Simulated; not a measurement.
# AlGaP2 (zincblende [001] superlattice) (P-4m2): band gap by G0W0 on LDA

How far does one-shot GW move the LDA gap of AlGaP2 (zincblende [001] superlattice) (P-4m2)?

Method: LDA, then G0W0 on it, plane waves, PAW.

The structure was built from a prototype and need not be the compound's stable phase.

## 1. Set-up

Symmetry: P-4m2, No. 115, tetragonal system. The conventional cell has a = 3.831 Å, b = 3.831 Å, c = 10.812 Å, α = 90.00°, β = 90.00°, γ = 90.00°. Nearest to Ga lie 4 P at 2.34 Å. Nearest to P lie 4 Ga at 2.34 Å. P has 2 Ga at 2.34 Å and 2 Al at 2.35 Å nearest. Nearest to Al lie 4 P at 2.35 Å. Nearest to P lie 4 Al at 2.35 Å. It derives from GaP. Farther neighbours are not listed.

The structure was relaxed with LDA. The runs that relaxed it are not among those shown. The default PAW set here is soft_2. Its files were made with PBE.

## 2. Bands along the symmetry lines

Levels along a band path and on the mesh show where this functional puts the band edges.

This step: DFT, LDA, plane waves, PAW.

input.yaml

```yaml
crystal:
  lattice:
    - [3.830688335, 0.0, 0.0]
    - [0.0, 3.8306877183, 0.0]
    - [0.0, 0.0, 10.8117219548]
  atoms:
    - { symbol: Ga, position: [0.0, 0.0, 0.063424215] }
    - { symbol: P, position: [0.5, 0.0, 0.1874828193] }
    - { symbol: Ga, position: [0.5, 0.5, 0.3115414395] }
    - { symbol: P, position: [0.0, 0.5, 0.4360864885] }
    - { symbol: Al, position: [0.0, 0.0, 0.5615949064] }
    - { symbol: P, position: [0.5, 0.0, 0.6874827662] }
    - { symbol: Al, position: [0.5, 0.5, 0.813370676] }
    - { symbol: P, position: [0.0, 0.5, 0.9388790931] }
kpoints:
  mp_grid: { grid: [6, 6, 2] }
  band_path:
    path:
      - [[0.0, 0.0, 0.0], [0.0, 0.5, 0.0], [0.5, 0.5, 0.0], [0.0, 0.0, 0.0], [0.0, 0.0, 0.5], [0.0, 0.5, 0.5], [0.5, 0.5, 0.5], [0.0, 0.0, 0.5]]
      - [[0.0, 0.5, 0.0], [0.0, 0.5, 0.5]]
      - [[0.5, 0.5, 0.0], [0.5, 0.5, 0.5]]
    npoints: 10
hamiltonian:
  xc: lda
scf:
  occupations: { method: fermi_dirac, width: 0.02 }
  n_extra_bands: 6
output:
  eigenvalues: true
  write_density: true
  write_potential: true
  elf: true
  volumetric_format: npy
```

On the command line:

```sh
> dft run input.yaml --threads 3 --pin off --max-ram 92160MiB --backend cuda --events-out ev --progress --plain --runs-dir out --devices 1 --max-vram 13GiB  # rebuilt from the run's record
```

Numbers of over 12 decimals in the logs are rounded to 6 here.

The log of the run:

```text
scf.n_extra_bands = 6 over 26 filled bands (N_el = 52.0): the run solves 32 bands
GPUs: using 1 of 1 available (devices: 1).
Engine: dft, x86_64-unknown-linux-gnu
Pseudopotentials: kind: paw
Pseudopotential: Ga, paw, valence charge 13, recommended cutoff 420 eV (normal), Ga.paw
Pseudopotential: P, paw, valence charge 5, recommended cutoff 420 eV (normal), P.paw
Pseudopotential: Al, paw, valence charge 3, recommended cutoff 420 eV (normal), Al.paw
Functional definition: SPW92
  exchange = slater_x
  correlation = pw_c
device memory: the entry about to start is reckoned to put 1.7 GiB on a device that reports 37.4 GiB free (of which the cap on the GPU budget leaves the run 13.0 GiB)
GPU FFT provider: cuFFT
GPU libraries: cuBLAS 13.8.2, cuFFT 12.4.0, cuSOLVER 12.3.4
Crystal: 8 atoms, lattice volume = 158.653 Å³
Basis set: ecut = 420 eV, 3061 PW (Γ)
Bands: 32, of which v1, the nominal top of the filled ones, is band 26 counted from 1 (25 counted from 0)
Symmetry: 8 space group operations
Space group: P-4m2 (ITA 115), of the structure as read, at distance tolerance 5.4e-5 Å
k-points: 20 of 72
Non-local potential: Ga, projectors of the file, l = 0: 2, l = 1: 2, l = 2: 3, l = 3: 1
Non-local potential: P, projectors of the file, l = 0: 2, l = 1: 2, l = 2: 2
Non-local potential: Al, projectors of the file, l = 0: 2, l = 1: 2, l = 2: 1
PAW form: soft (Blöchl's): semilocal exchange-correlation on the pseudo side does not see the compensation charge
PAW frozen core: Ga, regenerated for the run's functional, and the local potential with it (the file was generated under x = pbe(κ = 0.804, μ = 0.219515), c = pbe(β = 0.066725))
PAW frozen core: P, regenerated for the run's functional, and the local potential with it (the file was generated under x = pbe(κ = 0.804, μ = 0.219515), c = pbe(β = 0.066725))
PAW frozen core: Al, regenerated for the run's functional, and the local potential with it (the file was generated under x = pbe(κ = 0.804, μ = 0.219515), c = pbe(β = 0.066725))
PAW one-centre angular grid: Ga, 590 points (default); XC on 64 Gauss nodes
PAW one-centre angular grid: P, 110 points (default); XC on 64 Gauss nodes
PAW one-centre angular grid: Al, 110 points (default); XC on 64 Gauss nodes
Initial density: superposition of atomic densities (neutral atoms: chi_scale 0, normalization atom), corrected by the library's trained network
Initial wavefunctions: pseudopotential atomic-orbital guess
GPU buffer pool allocated for 54675 grid points (all kernels)
GPU transforms: local potential and band sums: pruned to the plane-wave sphere, on 25×25×75
Functional: x = slater, c = lda
SCF iter   1: F=—  HF=-11347.598381 eV  |F-HF|=—  |Δ(HF+E_count)|=         —  Δρ=5.68e-3  dr2=5.79e-2  ethr=1.77e-3  ⟨swp⟩=9.2  Hψ=3365  notcnv=0
preconditioner: auto → Resta (q_TF=auto, 2.265 Å⁻¹)  ε∞=4.2  [insulator: Δε(μ)=1.347 eV  Ē_g=11.951 eV  σ=0.020 eV  W_gap=1.00  n_scr=26 (ndim 8)  ℏωp=21.3 eV  f_vac=0.000  D(μ)=0.00/eV (n_scr^D=0)  ε∞_Penn≈4.2]
SCF iter   2: F=—  HF=-11347.586238 eV  |F-HF|=—  |Δ(HF+E_count)|=   1.21e-2  Δρ=2.82e-3  dr2=1.10e-2  ethr=1.11e-4  ⟨swp⟩=2.8  Hψ=1102  notcnv=0  defer=40
SCF iter   3: F=—  HF=-11347.583610 eV  |F-HF|=—  |Δ(HF+E_count)|=   2.63e-3  Δρ=5.97e-4  dr2=7.33e-4  ethr=2.12e-5  ⟨swp⟩=2.3  Hψ=941  notcnv=0  defer=40
SCF iter   4: F=—  HF=-11347.583543 eV  |F-HF|=—  |Δ(HF+E_count)|=   6.69e-5  Δρ=1.78e-4  dr2=5.55e-5  ethr=1.41e-6  ⟨swp⟩=2.0  Hψ=1115  notcnv=0  defer=40
SCF iter   5: F=—  HF=-11347.583577 eV  |F-HF|=—  |Δ(HF+E_count)|=   3.44e-5  Δρ=7.35e-5  dr2=9.35e-6  ethr=1.07e-7  ⟨swp⟩=2.0  Hψ=1168  notcnv=0  defer=40
SCF iter   6: F=—  HF=-11347.583572 eV  |F-HF|=—  |Δ(HF+E_count)|=   5.14e-6  Δρ=2.80e-5  dr2=1.19e-6  ethr=1.80e-8  ⟨swp⟩=2.0  Hψ=1123  notcnv=0  defer=40
SCF iter   7: F=-11347.583572 eV  HF=-11347.583572 eV  |F-HF|=1.19e-8  |Δ(HF+E_count)|=   3.76e-8  Δρ=6.28e-6  dr2=7.21e-8  ethr=1.92e-10  ⟨swp⟩=8.9  Hψ=2673  notcnv=0
SCF 1 converged in 7 iterations: F = -11347.583572 eV  dr2 = 7.21e-8
  greatest PAW one-centre occupation: 0.994 electrons in one spin orbital (limit 2), on the Ga atom at site 2 (counted from 0), in its partial waves of l = 2
device memory: the entry about to start is reckoned to put 1.8 GiB on a device that reports 37.4 GiB free (of which the cap on the GPU budget leaves the run 13.0 GiB)
NSCF: frozen V_eff on 93 k-points
SCF converged after 7 iterations
Free energy (F): -11347.583572 eV
Harris-Foulkes:  -11347.583572 eV  (|F-HF|=1.19e-8)
Internal energy: -11347.583572 eV  (E = F + TS)
E sigma→0 (E₀):  -11347.583572 eV
Fermi energy:    6.812923 eV
--- Per-component energies (eV) ---
  E_band       = -127.043877
  E_kinetic    = 564.415919
  E_local      = -5988.137608  (includes V_loc(G=0)·N_el)
  E_nonlocal   = 1017.853788
  E_hartree    = 2785.061937
  E_xc         = -463.045085
  E_vxc        = -421.893901  (∫ρ·V_xc dr)
  E_paw        = -6873.097022  (= ΣΔE_a)
  E_vpaw       = -869.411414  (= ΣTr[D̂ρ^β])
  E_aug_tail   = -0.000233  (compensation charges beyond the density's cutoff)
  E_ewald      = -2394.673065
  E_core_change = 4.037799  (= ΣΔE_core)
  E_smearing   = -0.000000  (= −TS)
  E_closure    = -0.000000  (closes the sum)
  Σ components = -11347.583572   (vs F -11347.583572, Δ=0.00e0)
--- Band table (eV; the first three rows and the last of 20) ---
  k-point 0: bands = [... 22 lower, 4.5674, 6.1168, 6.1192, 6.1192, 7.5125, 8.0010, 8.2502, 8.5601, ... 2 higher]
  k-point 1: bands = [... 22 lower, 5.3793, 5.3793, 5.6689, 5.6689, 7.6043, 7.9216, 8.5189, 8.5859, ... 2 higher]
  k-point 2: bands = [... 22 lower, 4.6924, 4.7345, 5.5241, 6.0337, 7.9480, 8.9409, 9.0405, 9.5730, ... 2 higher]
  k-point 19: bands = [... 22 lower, 3.1409, 3.1702, 3.2334, 3.2896, 8.3494, 8.6357, 8.7247, 9.0159, ... 2 higher]
```

Elapsed: 7.8 s, on 1 × NVIDIA H100 80GB HBM3 (shared by 6 runs) with 3 threads of AMD EPYC 7R13 (Zen 3), shared host; peak memory 0.94 GiB.

This step gave:

* filled bands: 26
* gap: 1.374 eV
* valence top at: Γ
* conduction bottom at: M
* least direct gap: 1.393 eV

Over mesh and path the gap is 1.374 eV, from k = Γ to k = (0.500, 0.500, 0.000). The least direct gap found is 1.393 eV, at k = Γ.

Electronic bands along the path, in eV, zero at the top of the highest nominally filled band:

```csv
point,band 23,band 24,band 25,band 26,band 27,band 28,band 29,band 30
Γ,-1.55,0.00,0.00,0.00,1.39,1.88,2.13,2.44
halfway,-1.31,-1.29,-1.19,-0.22,2.11,2.89,3.02,3.73
X,-0.98,-0.98,-0.97,-0.96,2.07,2.11,3.42,3.43
halfway,-2.34,-2.33,-1.78,-1.78,2.78,2.79,3.30,3.43
M,-2.48,-2.48,-2.47,-2.47,1.37,1.42,1.97,1.97
halfway,-1.56,-1.55,-1.06,-1.05,2.34,3.30,3.38,3.89
Γ,-1.55,0.00,0.00,0.00,1.39,1.88,2.13,2.44
halfway,-1.10,-0.43,-0.16,-0.16,1.43,1.93,2.08,2.68
Z,-0.74,-0.74,-0.45,-0.45,1.49,1.80,2.40,2.47
halfway,-0.69,-0.62,-0.53,-0.48,2.26,2.42,2.58,3.00
R,-1.07,-1.03,-1.02,-1.01,2.71,2.78,3.31,3.34
halfway,-1.89,-1.88,-1.83,-1.83,2.30,2.36,2.62,2.65
A,-2.98,-2.95,-2.89,-2.83,2.23,2.52,2.61,2.90
halfway,-2.19,-2.11,-1.15,-1.12,3.38,3.43,3.57,3.82
Z,-0.74,-0.74,-0.45,-0.45,1.49,1.80,2.40,2.47
jump to X,-0.98,-0.98,-0.97,-0.96,2.07,2.11,3.42,3.43
halfway,-1.08,-1.06,-0.99,-0.99,2.36,2.40,3.40,3.42
R,-1.07,-1.03,-1.02,-1.01,2.71,2.78,3.31,3.34
jump to M,-2.48,-2.48,-2.47,-2.47,1.37,1.42,1.97,1.97
halfway,-2.65,-2.65,-2.62,-2.61,1.68,1.74,2.28,2.28
A,-2.98,-2.95,-2.89,-2.83,2.23,2.52,2.61,2.90
```

ELF in the ca plane at fractional y = 0.000, with atoms of Ga and P and Al within 0.2 Å of it. It is the smooth field of the valence electrons, not physical close to the nuclei.

Values, 6 rows by 16 columns, each cell a mean:
```
0.17 0.12 0.38 0.37 0.11 0.03 0.09 0.27 0.11 0.27 0.66 0.43 0.13 0.03 0.08 0.23
0.25 0.50 0.82 0.69 0.48 0.11 0.04 0.12 0.29 0.82 0.91 0.71 0.52 0.15 0.04 0.13
0.20 0.70 0.47 0.20 0.70 0.29 0.03 0.03 0.27 0.77 0.47 0.20 0.73 0.37 0.04 0.03
0.22 0.70 0.65 0.36 0.67 0.24 0.03 0.05 0.29 0.80 0.65 0.36 0.70 0.32 0.04 0.05
0.24 0.37 0.72 0.67 0.36 0.07 0.05 0.17 0.24 0.73 0.90 0.71 0.40 0.09 0.05 0.17
0.13 0.11 0.29 0.26 0.06 0.02 0.10 0.29 0.10 0.14 0.48 0.29 0.07 0.02 0.09 0.25
```
Columns run along c (10.8 Å), rows up along a (3.8 Å). Atoms in or near the plane, at fractional coordinates: Ga at (0.06, 0.00), P at (0.19, 0.50), Al at (0.56, 0.00), P at (0.69, 0.50).

Valence density in the ca plane at fractional y = 0.000, with atoms of Ga and P and Al within 0.2 Å of it. It is the smooth field of the valence electrons, not physical close to the nuclei.

Ten steps, logarithmic in the rise over the least value, from '_' (0 e/Å³) to '@' (33 e/Å³), each cell a mean:
```
--##%%++::..__________________________..__________________..
..----::......______________________........________________
__......::::....__________________....::::....______________
____..::::::::::..________________..::::::::::..____________
____..::::____::..________________..::::____::....__________
____..::::....::..________________..::::....::..____________
____..::::::::....________________..::::::::....____________
....::::::......__________________............______________
::++**--....________________________......________________..
==@@@@**::________________________________________________..
```
Columns run along c (10.8 Å), rows up along a (3.8 Å). Atoms in or near the plane, at fractional coordinates: Ga at (0.06, 0.00), P at (0.19, 0.50), Al at (0.56, 0.00), P at (0.69, 0.50).

## 3. G0W0 on the 4×4×2 mesh

G0W0 replaces the xc potential by a self-energy built once from the orbitals of the start. Levels are corrected in the window of bands that the input names, at points of the mesh.

This step: G0W0 on LDA, plane waves, PAW.

input.yaml, the sections that differ from step 2:

```yaml
kpoints:
  mp_grid: { grid: [4, 4, 2] }
scf:
  occupations: { method: fixed }
gw:
  n_empty_bands: 473
  ecut_chi: 120.0
  qp_bands: [v2, c2]
  qp_kpoints: band_edges
  screening: { model: contour_deformation }
# crystal, hamiltonian: as in step 2
# output: removed
```

The log of the run:

```text
GPUs: using 1 of 1 available (devices: 1).
[...]
GPU FFT provider: cuFFT
GPU libraries: cuBLAS 13.8.2, cuFFT 12.4.0, cuSOLVER 12.3.4
Crystal: 8 atoms, lattice volume = 158.653 Å³
Basis set: ecut = 420 eV, 3061 PW (Γ)
Bands: 34, of which v1, the nominal top of the filled ones, is band 26 counted from 1 (25 counted from 0)
Symmetry: 8 space group operations
[...]
k-points: 12 of 32
[...]
GPU buffer pool allocated for 54675 grid points (all kernels)
[...]
SCF iter   1: F=—  HF=-11347.438099 eV  |F-HF|=—  |Δ(HF+E_count)|=         —  Δρ=5.28e-3  dr2=4.80e-2  ethr=1.77e-3  ⟨swp⟩=6.1  Hψ=1669  notcnv=0  defer=63
[...]
SCF iter   7: F=-11347.425092 eV  HF=-11347.425092 eV  |F-HF|=9.67e-9  |Δ(HF+E_count)|=   7.52e-8  Δρ=5.63e-6  dr2=6.23e-8  ethr=1.92e-10  ⟨swp⟩=11.8  Hψ=2214  notcnv=0
SCF 1 converged in 7 iterations: F = -11347.425092 eV  dr2 = 6.23e-8
[...]
NSCF: frozen V_eff on 12 k-points
the band table was solved once the SCF had ended and its energy, with any forces and stress, was formed, with the checks that follow a solve (1735 applications of the Hamiltonian). They found nothing against the state; the energy, forces and stress were not computed again (output.eigenvalues in the input reference)
[...]
G₀W₀ screening: q 1/12
[... further progress lines ...]
SCF converged after 7 iterations
Free energy (F): -11347.425092 eV
[...]
Internal energy: -11347.425092 eV  (E = F + TS)
E sigma→0 (E₀):  -11347.425092 eV
Fermi energy:    6.134402 eV
[...]
--- Band table (eV; the first three rows and the last of 12) ---
  k-point 0: bands = [... 22 lower, 4.5791, 6.1280, 6.1344, 6.1344, 7.5133, 8.0054, 8.2549, 8.5619, ... 4 higher]
  k-point 1: bands = [... 22 lower, 5.3908, 5.3908, 5.6838, 5.6838, 7.6060, 7.9235, 8.5226, 8.5894, ... 4 higher]
  k-point 2: bands = [... 22 lower, 4.8235, 4.8398, 4.9378, 5.9174, 8.2333, 9.0199, 9.1470, 9.8506, ... 4 higher]
  k-point 11: bands = [... 22 lower, 3.1491, 3.1774, 3.2399, 3.2948, 8.3523, 8.6394, 8.7292, 9.0211, ... 4 higher]
--- G₀W₀: contour deformation, 7 samples at zero and on the imaginary axis and 1 off it, 32 q-points, 473 empty bands' worth ---
  eigenvalues of the whole cell's RPA ε∞ on this k-mesh (on a slab, of 1 + 4πα/V) = 9.9626, 11.9027, 11.9027; static W/v taken at q = 0 is 0.086641
  bands read: the sum over 499 bands ends inside a degenerate multiplet in 1 slot, whose members it reads at an even weight; the widest, k=11: bands 499 to 500 (counted from 1) at 1/2 each
  gw.qp_kpoints: band_edges: 9 of 12 stored k-points solved, in 1 pass; an edge of the gap read off the rows below is read off those points alone
    valence top: of the k-points left out ik 5 came nearest to being solved in a further pass, in band 26 (counted from 1, as in the quasiparticle table): it holds the edge there only if its correction is more favourable than any solved in that band by at least 1.004 eV; those differ by 0.108 eV
    conduction bottom: of the k-points left out ik 5 came nearest to being solved in a further pass, in band 27 (counted from 1, as in the quasiparticle table): it holds the edge there only if its correction is more favourable than any solved in that band by at least 1.343 eV; those differ by 0.253 eV
    ik  band        ε_KS         Σx   Σc(E_QP)       V_xc       Z   E_QP_lin       E_QP  E_QP is
     0    25      6.1344   -16.7455     1.3442   -14.9746  0.7632     5.7059     5.7077  root
     0    26      6.1344   -16.7455     1.3442   -14.9746  0.7632     5.7059     5.7077  root
     0    27      7.5133    -6.0205    -3.8699   -10.1603  0.7890     7.7841     7.7833  root
     0    28      8.0054    -7.2964    -4.0192   -11.7180  0.7841     8.4095     8.4078  root
     1    25      5.6838   -16.5803     1.4497   -14.7081  0.7614     5.2594     5.2614  root
     1    26      5.6838   -16.5803     1.4497   -14.7081  0.7614     5.2594     5.2614  root
     1    27      7.6060    -6.3093    -3.9051   -10.5382  0.7861     7.9310     7.9299  root
     1    28      7.9235    -6.9200    -3.9104   -11.1555  0.7882     8.2496     8.2485  root
     2    25      4.9378   -15.8533     1.5061   -13.9323  0.7584     4.5207     4.5228  root
     2    26      5.9174   -16.7192     1.4282   -14.8582  0.7617     5.4827     5.4847  root
     2    27      8.2333    -6.6154    -4.0524   -11.0191  0.7845     8.5859     8.5845  root
     2    28      9.0199    -8.8424    -4.2326   -13.5712  0.7743     9.5192     9.5161  root
     3    25      5.5980   -16.3549     1.3644   -14.5715  0.7621     5.1771     5.1790  root
     3    26      5.6546   -16.7321     1.4975   -14.8070  0.7610     5.2250     5.2271  root
     3    27      8.3883    -7.9516    -4.1413   -12.5673  0.7807     8.8652     8.8626  root
     3    28      8.5431    -7.6993    -4.1294   -12.2545  0.7818     8.9710     8.9688  root
     4    25      5.1581   -16.2597     1.5555   -14.2539  0.7582     4.7053     4.7078  root
     4    26      5.1670   -16.2834     1.5516   -14.2843  0.7583     4.7171     4.7195  root
     4    27      8.1968    -8.7508    -4.0672   -13.3263  0.7811     8.7080     8.7052  root
     4    28      8.2319    -8.7211    -4.0607   -13.2896  0.7811     8.7424     8.7397  root
     6    25      5.0686   -16.1796     1.5831   -14.1452  0.7575     4.6148     4.6173  root
     6    26      5.0783   -16.2093     1.5849   -14.1749  0.7576     4.6263     4.6288  root
     6    27      8.4599    -7.0418    -3.9876   -11.4263  0.7842     8.8584     8.8567  root
     6    28      9.4225    -7.0021    -4.3170   -11.7492  0.7754     9.8552     9.8527  root
     9    25      4.3006   -16.0141     1.8950   -13.6353  0.7497     3.8133     3.8169  root
     9    26      4.3031   -15.9633     1.9065   -13.5673  0.7491     3.8099     3.8135  root
     9    27      8.4242    -6.6733    -4.0178   -11.0511  0.7838     8.7856     8.7842  root
     9    28      8.4819    -6.9514    -4.0179   -11.3350  0.7835     8.8492     8.8477  root
    10    25      3.6549   -15.8704     2.1470   -13.2129  0.7417     3.1395     3.1444  root
    10    26      3.6549   -15.8704     2.1470   -13.2129  0.7417     3.1395     3.1444  root
    10    27      7.4951    -6.0834    -3.7594   -10.0977  0.7908     7.7507     7.7500  root
    10    28      7.5430    -6.2133    -3.7627   -10.2296  0.7912     7.7972     7.7966  root
    11    25      3.2399   -15.2510     2.1877   -12.5819  0.7367     2.7539     2.7587  root
    11    26      3.2948   -15.1486     2.2147   -12.4032  0.7360     2.7584     2.7642  root
    11    27      8.3523    -6.0596    -3.9570   -10.2911  0.7821     8.6276     8.6267  root
    11    28      8.6394    -6.2537    -4.0276   -10.5601  0.7809     8.9191     8.9181  root
```

It took 28 s on 1 × NVIDIA H100 80GB HBM3 (shared by 6 runs) with 3 threads; peak memory 1.9 GiB.

This step gave:

```
bands summed                                    : 499
RPA ε∞ on this mesh (eigenvalues)               : 9.963, 11.90, 11.90
plane waves in the screening matrix             : 479
q-points in the mesh                            : 32
G0W0 gap over the corrected points              : 2.042 eV
k of the valence top                            : 0, 0, 0
k of the conduction bottom                      : -0.5, -0.5, 0
starting gap on the mesh                        : 1.361 eV
Z at the valence top                            : 0.7632
Z at the conduction bottom                      : 0.7908
least direct G0W0 gap over the corrected points : 2.076 eV
```

Over 9 of 12 irreducible mesh points the G0W0 gap is 2.042 eV, from k = Γ to k = (-0.500, -0.500, 0.000). The LDA gap of this run on the mesh is 1.361 eV. The two states that bound the G0W0 gap lie that far apart at the start, so the correction of the gap is 2.042 − 1.361 = +0.681 eV. The start of this run differs from the step before in mesh (6×6×2 and 4×4×2).

Labels follow the order of the start: v1 is the top filled band, c1 the lowest empty one; levels that stay degenerate share a row, the window can cut a multiplet, doubted levels are not marked in this list, bands outside the window were not corrected, and the list may be a part of the corrected levels. Levels before and after the correction, in eV, zero at the valence-band top of each column:

```
           conduction bottom  valence top
Kohn-Sham               1.36         0.00
     G0W0               2.04         0.00
```

```
                         level  occupation  energy (eV)
Kohn-Sham              Γ v2-v1           2        0.000
Kohn-Sham                 Γ c1           0        1.379
Kohn-Sham                 Γ c2           0        1.871
Kohn-Sham  (-0.5 -0.5 0) v2-v1           2       -2.480
Kohn-Sham     (-0.5 -0.5 0) c1           0        1.361
Kohn-Sham     (-0.5 -0.5 0) c2           0        1.409
     G0W0              Γ v2-v1           2        0.000
     G0W0                 Γ c1           0        2.076
     G0W0                 Γ c2           0        2.700
     G0W0  (-0.5 -0.5 0) v2-v1           2       -2.563
     G0W0     (-0.5 -0.5 0) c1           0        2.042
     G0W0     (-0.5 -0.5 0) c2           0        2.089
```

The parts of the quasiparticle energy for the two states that bound the G0W0 gap, in eV on the run's own scale (QP = start + Σx + Σc − Vxc, with Σc at the quasiparticle energy):

| edge | k | band | start | Σx | Σc | Vxc | Z | QP |
| --- | --- | --- | --- | --- | --- | --- | --- | --- |
| valence top | Γ | 25 | 6.134 | −16.745 | 1.344 | −14.975 | 0.763 | 5.708 |
| conduction bottom | (-0.500, -0.500, 0.000) | 27 | 7.495 | −6.083 | −3.759 | −10.098 | 0.791 | 7.750 |

(Continued in part 2 of 2.)

[Paths, hosts, dates, memory and timing lines, banners, echoed tables and standing remarks are left out of the program output.]

[Logs are printed without paths, hosts, clocks, repeated set-up lines and the standing remarks that a program may print on its own settings, such as how far it seeks lower states.]

[Runs of the session that timed out or met a known fault of the program may be left out.]

[Cells called generated may have been cut or substituted from an entry of the Crystallography Open Database or the Materials Project.]

[Hosts, paths, dates, database ids (printed as entryN), source tags and the programs' standing remarks are cut or masked in the printed files.]

[Where an RPA ε∞ is given, it is that of the G0W0 mesh and is not shown converged in it. Names of k-points follow the symmetry that the program found, which can be lower than the space group named. Band edges on a path are those of the sampled points; other points can move an edge, and change direct to indirect where valleys lie close.]

[Hybrid gaps are those of their k-mesh and are not shown converged in it.]
